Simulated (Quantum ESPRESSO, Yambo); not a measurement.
# Quasiparticle gap of CdCl2 (1T monolayer) in Yambo, part 2 of 2

How does a plane-wave GW calculation on CdCl2 (1T monolayer) run from the first input to the gap?

Quantum ESPRESSO 7.5 and Yambo 5.3.0; PBE and many-body steps on it, plane waves. Known limits of the many-body steps: not at the basis limit; d shell near the gap, gap tends to lie low; no spin-orbit coupling.

So far. Step 3 (Bands along the symmetry lines): The gap is 3.903 eV, as in the run before at this level. Step 4 (Empty states on the mesh, 6×6×1 mesh, 110 bands): On this mesh the gap is 3.903 eV.

## 5. Conversion and set-up

This step: Yambo 5.3.0; conversion and set-up on PBE, plane waves, norm-conserving pseudopotentials.

The states are converted to the many-body program's format and the q mesh is built.

Started as:

```bash
> (cd o/x.save; p2y > p2y.log; mv SAVE ../..); yambo > setup.log
```

Output:

```text
 Yambo, version 5.3.0

 [02] CORE Variables Setup
 =========================

  [02.01] Unit cells
  ==================

  Cell kind             :  HCP
  Atoms in the cell     :  Cd  Cl
  number of Cd atoms    :  1
  number of Cl atoms    :  2

  List of atomic masses
  Mass of Cd    :  112.4100
  Mass of Cl    :  35.45000

  List of atomic coordinates    : [cc]
  Cd1       :   0.00000   0.00000  14.17295  order 1
  Cl1       : -0.49493E-09   4.2602       16.888      order 2
  Cl2       :   3.68945   2.13010  11.45837  order 3

  Alat factors          :   7.37890   6.39031  28.34589 [a.u.]
  Direct lattice volume :   1336.61    [a.u.]
  Direct lattice vectors:  A[ 1 ]  A[ 2 ]  A[ 3 ]
   A[ 1 ]:   1.0000      0.29572E-10   0.0000      [iru]
    7.3789      0.18897E-09   0.0000      [cc]
   A[ 2 ]: -0.500000  1.000000  0.000000  [iru]
  -3.689448  6.390312  0.000000  [cc]
   A[ 3 ]:  0.000000  0.000000  1.000000  [iru]
    0.00000   0.00000  28.34589  [cc]

  Recip. lattice volume :  0.185582 [a.u.]
  Recip. lattice vectors:  B[ 1 ]  B[ 2 ]  B[ 3 ]
   B[ 1 ]:  1.000000  0.500000  0.000000  [iku]
   0.851507  0.491618 -0.000000  [cc]
   B[ 2 ]: -0.29572E-10   1.0000       0.0000      [iku]
  -0.25181E-10  0.98324       0.0000      [cc]
   B[ 3 ]:  0.000000  0.000000  1.000000  [iku]
   0.000000 -0.000000  0.221661  [cc]

  [02.02] Symmetries
  ==================

  Inversion symmetry    : yes
  Spatial inversion     : yes
  Inversion index       :   7
  K-space Time-reversal : no
  Magnetic symmetries   : no
  Group table correct   : yes
  Symmetries units      :  [cc]

   [S  1]:   1.0000      0.12911E-26   0.0000     -0.10383E-15   1.0000       0.0000       0.0000       0.0000       1.0000
   [S  2]:   1.0000      0.51220E-10   0.0000      0.59144E-10  -1.0000       0.0000       0.0000       0.0000      -1.0000
   [S  3]: -0.500000  0.866025  0.000000 -0.866025 -0.500000  0.000000  0.000000  0.000000  1.000000
[...]
[S 11]:  0.500000  0.866025  0.000000  0.866025 -0.500000  0.000000  0.000000  0.000000  1.000000
   [S 12]:  0.500000 -0.866025  0.000000 -0.866025 -0.500000  0.000000  0.000000  0.000000  1.000000

  [02.03] Reciprocal space
  ========================

  nG shells         :   7174
  nG charge         :  164551
  nG WFs            :  24229
  nC WFs            :  20610
  G-vecs. in first 80 shells:  [ Number ]
     1    3    5    7    9   15   27   39   41
    53   65   67   79   81   93   99  111  123
   125  137  149  161  167  179  181  193  205
[...]
809   811   823   835   841   853   877   889
  ...
  Shell energy in first 80 shells:  [ mHa ]
[...]
4268.04      4350.39      4374.96      4390.19      4422.72      4448.66      4571.49      4587.41      4635.17
    4743.46      4815.10      4906.10      4955.91      4964.56      4987.76      5234.80      5298.48      5373.55
[...]
K/Q-points units:
  rlu = crystal or reduced units; cc = cartesian coordinates; iku = interal k-units

  K [1]          [rlu]:  0.000000  0.000000  0.000000
         WF components:  20595
  K [2]          [rlu]: -0.13522E-26  0.16667       0.0000
         WF components:  20610
  K [3]          [rlu]: -0.10348E-26  0.33333       0.0000
         WF components:  20584
  K [4]          [rlu]: -0.11742E-27 -0.50000       0.0000
         WF components:  20568
  K [5]          [rlu]:  0.166667  0.166667  0.000000
         WF components:  20559
  K [6]          [rlu]:  0.166667  0.333333  0.000000
         WF components:  20543
  K [7]          [rlu]:  0.333333  0.333333  0.000000
         WF components:  20568

  [02.05] Energies & Occupations
  ==============================

  [X] === General ===
  [X] Electronic Temperature                        :  0.000000  0.000000 [eV K]
  [X] Bosonic    Temperature                        :  0.000000  0.000000 [eV K]
  [X] Finite Temperature mode                       : no
  [X] El. density                                   :  0.17166E+24 [cm-3]
  [X] Fermi Level                                   : -3.590324 [eV]

  [X] === Gaps and Widths ===
  [X] Conduction Band Min                           :  3.903396 [eV]
  [X] Valence Band Max                              :  0.000000 [eV]
  [X] Filled Bands                                  :  17
  [X] Empty Bands                                   :   18  110
  [X] Direct Gap                                    :  3.903396 [eV]
  [X] Direct Gap localized at k                     :  1
  [X] Indirect Gap                                  :  3.903396 [eV]
  [X] Indirect Gap between kpts                     :  1  1
  [X] Last valence band width                       :  0.214934 [eV]
  [X] 1st conduction band width                     :  1.400817 [eV]

  E @ K [1]:  [eV]
  -100.0657  -61.1460  -61.1371  -61.1371  -13.3702  -12.8553   -6.3313   -6.3313
[...]
occ @ K [1]
[...]
E @ K [2]:  [eV]
[...]
occ @ K [2]
[...]
E @ K [3]:  [eV]
[...]
occ @ K [3]
[...]
E @ K [4]:  [eV]
[...]
occ @ K [4]
[...]
E @ K [5]:  [eV]
[...]
occ @ K [5]
[...]
E @ K [6]:  [eV]
[...]
occ @ K [6]
[...]
E @ K [7]:  [eV]
[...]
occ @ K [7]
[...]
0.000000  0.000000  0.000000  0.000000  0.000000  0.000000  0.000000  0.000000
   0.000000  0.000000  0.000000  0.000000  0.000000  0.000000  0.000000  0.000000

 [03] Transferred momenta grid and indexing
 ==========================================

 IBZ Q-points                                      :   7
 BZ  Q-points                                      :   36

 K/Q-points units:
 rlu = crystal or reduced units; cc = cartesian coordinates; iku = interal k-units

 Q [1]          [rlu]:  0.000000  0.000000  0.000000
 Q [2]          [rlu]: -0.19982E-16  0.16667       0.0000
 Q [3]          [rlu]: -0.39965E-16  0.33333       0.0000
 Q [4]          [rlu]:  0.59947E-16 -0.50000       0.0000
 Q [5]          [rlu]:  0.166667  0.166667  0.000000
 Q [6]          [rlu]:  0.166667  0.333333  0.000000
 Q [7]          [rlu]:  0.333333  0.333333  0.000000

  [03.01] X indexes
  =================

   [03.01.01] Sigma indexes
   ========================

 [06] Game Over & Game summary
```

## 6. Screening and self-energy, 6×6×1 mesh, 110 bands, screening to 129.3 eV

G0W0 replaces the xc potential by the self-energy, built once from these orbitals. Only a window of levels is corrected, while the sums run over the empty bands that the input names.

This step: G0W0 on PBE, plane waves, norm-conserving pseudopotentials.

File gw1.in:

```
HF_and_locXC
gw0
dyson
ppa
em1d
rim_cut
rim_w
RandQpts= 3000000
RandGvec= 100 RL
CUTGeo= "slab z"
RandGvecW= 9 RL
EXXRLvcs= 94 Ry
VXCRLvcs= 376 Ry
Chimod= "HARTREE"
% BndsRnXp
 1 | 110 |
%
NGsBlkXp= 9.5 Ry
% LongDrXp
 1 | 1 | 0 |
%
% GbndRnge
 1 | 110 |
%
DysSolver= "n"
ExtendOut
PPAPntXp= 27.21138 eV
% QPkrange
 1 | 7 | 12 | 20 |
%
```

Started as:

```bash
> OMP_NUM_THREADS=1 mpirun -n 4 yambo -F gw1.in -J gw1 -C gw1 > gw1.log
```

Output:

```text
 Yambo, version 5.3.0

 [02] CORE Variables Setup
 =========================

  [... cell, symmetries and grids as in the set-up ...]

  [02.05] Energies & Occupations
  ==============================

  [X] === General ===
  [X] Electronic Temperature                        :  0.000000  0.000000 [eV K]
  [X] Bosonic    Temperature                        :  0.000000  0.000000 [eV K]
  [X] Finite Temperature mode                       : no
  [X] El. density                                   :  0.17166E+24 [cm-3]
  [X] Fermi Level                                   : -3.590324 [eV]

  [X] === Gaps and Widths ===
  [X] Conduction Band Min                           :  3.903396 [eV]
  [X] Valence Band Max                              :  0.000000 [eV]
  [X] Filled Bands                                  :  17
  [X] Empty Bands                                   :   18  110
  [X] Direct Gap                                    :  3.903396 [eV]
  [X] Direct Gap localized at k                     :  1
  [X] Indirect Gap                                  :  3.903396 [eV]
  [X] Indirect Gap between kpts                     :  1  1
  [X] Last valence band width                       :  0.214934 [eV]
  [X] 1st conduction band width                     :  1.400817 [eV]

 [03] Transferred momenta grid and indexing
 ==========================================

 IBZ Q-points                                      :   7
 BZ  Q-points                                      :   36

 K/Q-points units:
 rlu = crystal or reduced units; cc = cartesian coordinates; iku = interal k-units

 Q [1]          [rlu]:  0.000000  0.000000  0.000000
 Q [2]          [rlu]: -0.19982E-16  0.16667       0.0000
 Q [3]          [rlu]: -0.39965E-16  0.33333       0.0000
 Q [4]          [rlu]:  0.59947E-16 -0.50000       0.0000
 Q [5]          [rlu]:  0.166667  0.166667  0.000000
 Q [6]          [rlu]:  0.166667  0.333333  0.000000
 Q [7]          [rlu]:  0.333333  0.333333  0.000000

 [04] Coloumb potential Random Integration (RIM)
 ===============================================

 Performing RIM of v_slab

  [04.01] RIM initialization
  ==========================

  * Diagonal components only detected *

  8 x (sBL volume)        :  0.041240 [a.u.]
  sBZ random points       :  3000000
  Points outside the sBZ  :  24000829
  RL volume               :  0.185582 [a.u.]
  Integrated volume       :  0.185576 [a.u.]

  [04.02] RIM integrals
  =====================

  Gamma point sphere radius             :  0.038478 [a.u.]
  Points outside the sphere             :  2398884
  [Int_sBZ(q=0) 1/q^2]*(Vol_sBZ)^(-1/3) =:  7.481087
                                 should be <:  7.795600

  Summary of Coulomb integrals for non-metallic bands |Q|[au] RIM/Bare

  Q [1] 0.100000E-4 0.959655 * Q [2] 0.163873 0.993951
  Q [5] 0.283836 1.023601 * Q [3] 0.327745 1.022738
  Q [6] 0.433566 1.017396 * Q [4] 0.491618 1.014567
  Q [7] 0.567672 1.011260
  Non-periodic chartesian directions : none
  Optical renormalization            :  28.34589 [au]
  Polarizability dimension           : length

 [05] Coloumb potential CutOffslab
 =================================

 Cut directionsZ
 Slab Cutoff:Z
 Symmetry test passed : yes

 [06] Dipoles
 ============

  [06.01] Setup: observables and procedures
  =========================================

  [WARNING] [x,Vnl] slows the Dipoles computation. To neglect it rename the ns.kb_pp file

 [07] Dynamic Dielectric Matrix (PPA)
 ====================================

 [WR./gw1//ndb.pp]---------------------------------------------------------------
  Brillouin Zone Q/K grids (IBZ/BZ)                :    7   36    7   36
  RL vectors                                       :  24237 [WF]
  Coulomb cutoff potential                         : slab z
  Electronic Temperature                           :  0.000000 [K]
  Bosonic    Temperature                           :  0.000000 [K]
  PPA    diel. fun.  energies                      : Perdew, Burke & Ernzerhof(X)+Perdew, Burke & Ernzerhof(C)
  wavefunctions                                    : Perdew, Burke & Ernzerhof(X)+Perdew, Burke & Ernzerhof(C)
  Global Gauge                                     : length
  X matrix size                                    :   761
  X band range                                     :    1  110
  X e/h energy range                               : -1.000000 -1.000000 [eV]
  X Time ordering                                  : R
  X Hxc Kernel                                     : HARTREE
  X Drude frequency                                :  0.000000  0.000000
  X poles                                          :  100.0000 [o/o]
  RL vectors in the sum                            :  24237
  [r,Vnl] included                                 : yes
  Field direction                                  :  0.707107E-5  0.707107E-5   0.00000
  BZ energy Double Grid                            : no
  BZ energy DbGd points                            : 0
  BZ Q point size factor                           : -1.000000
  X Optical Averaged directions                    : none

 [08] Local Exchange-Correlation + Non-Local Fock
 ================================================

 [VXC] Plane waves :  164551
 [EXS] Plane waves :  20607

 QP @ state[ 1 ] K range:   1   7
 QP @ state[ 1 ] b range:  12  20

 [xc] Functional : Perdew, Burke & Ernzerhof(X)+Perdew, Burke & Ernzerhof(C)
 [xc] LIBXC used to calculate xc functional
  PP Number of Atomic Species                      :  2
  NLCC RL compoments                               :  164551
  PP Number of Atomic Species                      :  2
  NLCC RL compoments                               :  164551

 [xc] E_xc :  -21.15710 [Ha]
      E_xc :  -42.31419 [Ry]

  Local XC kind (lXC) : Perdew, Burke & Ernzerhof(X)+Perdew, Burke & Ernzerhof(C)
  Non-Local XC kind (nlXC) : Hartree-Fock

  Corrections @ K [1] :  [eV]
 <12|nlXC|12> = -18.71188 -0.45459E-17 <12|lXC|12> = -13.99189  0.94408E-16
 <13|nlXC|13> = -18.37648  0.24513E-18 <13|lXC|13> = -13.90634 -0.37763E-15
 <14|nlXC|14> = -18.74511  0.13168E-16 <14|lXC|14> = -14.50922  0.18882E-15
 <15|nlXC|15> = -18.74511 -0.65515E-18 <15|lXC|15> = -14.50922  0.37763E-15
 <16|nlXC|16> = -20.33687 -0.26987E-17 <16|lXC|16> = -16.08495  0.56645E-15
 <17|nlXC|17> = -20.33687 -0.44866E-17 <17|lXC|17> = -16.08497  0.47204E-16
 <18|nlXC|18> = -7.471645  0.67720E-18 <18|lXC|18> = -11.55465  0.26373E-27
 <19|nlXC|19> = -4.500408  0.62041E-18 <19|lXC|19> = -8.551509  0.14161E-15
 <20|nlXC|20> = -0.742262  0.45777E-19 <20|lXC|20> = -1.999378  0.47204E-16

  Corrections @ K [2] :  [eV]
 <12|nlXC|12> = -18.25916  0.67485E-17 <12|lXC|12> = -13.63572 -0.18882E-15
[...]
Corrections @ K [3] :  [eV]
[...]
Corrections @ K [4] :  [eV]
[...]
Corrections @ K [5] :  [eV]
[...]
Corrections @ K [6] :  [eV]
[...]
Corrections @ K [7] :  [eV]
[...]
<16|nlXC|16> = -19.65784  0.30004E-17 <16|lXC|16> = -15.22679  0.94408E-16
 <17|nlXC|17> = -19.65784  0.79834E-17 <17|lXC|17> = -15.22679  0.22886E-31
 <18|nlXC|18> = -8.689687  0.12204E-18 <18|lXC|18> = -13.61654 -0.94408E-16
 <19|nlXC|19> = -5.599057 -0.18623E-17 <19|lXC|19> = -10.45693 -0.94408E-16
 <20|nlXC|20> = -5.599057  0.11680E-17 <20|lXC|20> = -10.45693 -0.47204E-16

  [08.01] Hartree-Fock occupations report
  =======================================

  [Hartree-Fock] === General ===
  [Hartree-Fock] Electronic Temperature             :  0.000000  0.000000 [eV K]
  [Hartree-Fock] Bosonic    Temperature             :  0.000000  0.000000 [eV K]
  [Hartree-Fock] Finite Temperature mode            : no
  [Hartree-Fock] El. density                        :  0.17166E+24 [cm-3]
  [Hartree-Fock] Fermi Level                        : -3.590324 [eV]

  [Hartree-Fock] === Gaps and Widths ===
  [Hartree-Fock] Conduction Band Min                :  7.986398 [eV]
  [Hartree-Fock] Valence Band Max                   : -4.247906 [eV]
  [Hartree-Fock] Filled Bands                       :  17
  [Hartree-Fock] Empty Bands                        :   18  110
  [Hartree-Fock] Direct Gap                         :  12.23831 [eV]
  [Hartree-Fock] Direct Gap localized at k          :  1
  [Hartree-Fock] Indirect Gap                       :  12.23430 [eV]
  [Hartree-Fock] Indirect Gap between kpts          :  2  1
  [Hartree-Fock] Last valence band width            :  0.398076 [eV]
  [Hartree-Fock] 1st conduction band width          :  2.244667 [eV]

 [09] Dyson equation: Newton solver
 ==================================

  [09.01] RIM-W interpolation
  ===========================

  [WARNING] RIM-W works only for 2D semiconductors with slab cutoff
  Found compatible q grid: 2D
  q_min[ 1 ]:  0.16667      0.13143E-11   0.0000     [rlu]
   0.166667  0.083333  0.000000 [iku]
  q_min[ 2 ]:  0.19982E-16  0.16667       0.0000     [rlu]
  -0.49286E-11  0.16667       0.0000     [iku]
  G-vectors :   9
  G-vectors loaded:   61
  Number of interpolated frequencies:  2

  Evaluating coefficients q = 0
  Evaluating coefficients q = 0

  [09.02] RIM-W integrals
  =======================

  8 x (sBL volume)        :  0.041240 [a.u.]
  sBZ random points       :  3000000
  Points outside the sBZ  :  24000829
  RL volume               :  0.185582 [a.u.]
  Integrated volume       :  0.185576 [a.u.]

  [09.03] RIM integrals
  =====================

  Comparison between head Wc = W - v averages: < Wc > [au] RIM-W/RIM

   < -Wc [Q = 1] > 0.150386E-1 0.873697E-5 * < -Wc [Q = 2] > 0.003593 0.003466
   < -Wc [Q = 3] > 0.745544E-3 0.734319E-3 * < -Wc [Q = 4] > 0.267186E-3 0.264660E-3
   < -Wc [Q = 5] > 0.001058 0.001040 * < -Wc [Q = 6] > 0.373008E-3 0.369631E-3
   < -Wc [Q = 7] > 0.185877E-3 0.185037E-3

  Comparison between head Wc = W - v averages: < Wc > [au] RIM-W/RIM

   < -Wc [G = 1,G`=0] > 0.150386E-1 0.873697E-5 * < -Wc [G = 2,G`=0] >-0.001316 0.000000
   < -Wc [G = 3,G`=0] >-0.001316 0.000000 * < -Wc [G = 4,G`=0] > 0.204649E-4  0.00000
   < -Wc [G = 5,G`=0] > 0.204686E-4  0.00000 * < -Wc [G = 6,G`=0] > 0.778357E-4  0.00000
   < -Wc [G = 7,G`=0] > 0.778331E-4  0.00000 * < -Wc [G = 8,G`=0] >-0.194441E-4  0.00000
   < -Wc [G = 9,G`=0] >-0.194442E-4  0.00000

 [10] G0W0 (W PPA)
 =================

 [  GW  ] Bands range     :    1  110
 [GW/PPA] G damping       :  0.100000 [eV]

 QP @ state[ 1 ] K range:   1   7
 QP @ state[ 1 ] b range:  12  20

  Sc/G bands                                       :    1  110
  Sc/G damping                                     :  0.100000 ev
  Sc bands terminator                              : no
  Sx RL components                                 :  20607

  QP @ state[ 1 ] K range                          :   1   7
  QP @ state[ 1 ] b range                          :  12  20
  GF energies kind                                 : Perdew, Burke & Ernzerhof(X)+Perdew, Burke & Ernzerhof(C)
  GF WF`s kind                                     : Perdew, Burke & Ernzerhof(X)+Perdew, Burke & Ernzerhof(C)
  Xs energies kind                                 : Perdew, Burke & Ernzerhof(X)+Perdew, Burke & Ernzerhof(C)
  Xs WF`s kind                                     : Perdew, Burke & Ernzerhof(X)+Perdew, Burke & Ernzerhof(C)

 [14] Game Over & Game summary
```

This step gave:

| Property | Result |
| --- | --- |
| G0W0 gap on the mesh | 6.792 eV |
| starting gap on the mesh | 3.903 eV |
| k of the valence top | 0, 0, 0 |
| k of the conduction bottom | 0, 0, 0 |
| least direct G0W0 gap on the computed points | 6.792 eV |
| Z at the valence top | 0.8033 |
| Z at the conduction bottom | 0.8481 |

The gap on the mesh goes from 3.90 eV to 6.79 eV, a correction of +2.89 eV.

Limits: finite bands, cutoff and mesh; d shell near the gap, gap tends to lie low; no spin-orbit coupling. v1 is the top filled band, c1 the lowest empty one. Levels before and after the correction, in eV, zero at the valence-band top of each column:

```tsv
	conduction bottom	valence top
Kohn-Sham	3.90	0.00
G0W0	6.79	0.00
```

```tsv
	level	energy (eV)
Kohn-Sham	Γ v4-v3	-0.506
Kohn-Sham	Γ v2-v1	0.000
Kohn-Sham	Γ c1	3.903
Kohn-Sham	Γ c2	6.252
Kohn-Sham	Γ c3	7.716
G0W0	Γ v4-v3	-0.533
G0W0	Γ v2-v1	0.000
G0W0	Γ c1	6.792
G0W0	Γ c2	8.888
G0W0	Γ c3	9.420
```

## 7. Where the time went

Times are wall times on the hardware named with each run, good to a factor of about two.

```tsv
step	time	memory (GiB)
ground state	33 s	0.74
bands along the symmetry lines	23 s	0.57
empty states on the mesh	56 s	1.1
```

## 8. Outcome

| Quantity | Value |
| --- | --- |
| PBE gap | 3.90 eV, direct |
| G0W0 gap on the mesh | 6.79 eV |
| GW settings | 6×6×1 mesh, 110 bands, screening to 129.3 eV, Godby-Needs plasmon pole |
| known limits | not at the basis limit; d shell near the gap, gap tends to lie low; no spin-orbit coupling |

In words: G0W0 moves the gap on the mesh from 3.90 eV to 6.79 eV (+2.89 eV), with Z of 0.80 and 0.85 at the edges. The dearest step here is «screening and self-energy». Bands and cutoff are finite, so the gap is not at the basis limit. The miss can reach some tenths of an eV and take either sign; the mesh is an error of its own. A d shell, filled or nearly so, lies near the gap. One-shot GW converges very slowly in bands there, not always from below, and on a semilocal start the gap tends to come out low; starts rich in exact exchange can overshoot instead. The many-body steps are scalar-relativistic: spin-orbit coupling is not in them.

[Paths, hosts, dates, memory and timing lines, banners, echoed tables and standing remarks are left out of the program output.]

[Logs are printed without paths, hosts, clocks, repeated set-up lines and the standing remarks that a program may print on its own settings, such as how far it seeks lower states.]

[Runs of the session that timed out or met a known fault of the program may be left out.]

[Hosts, paths, dates, database ids (printed as entryN), source tags and the programs' standing remarks are cut or masked in the printed files.]
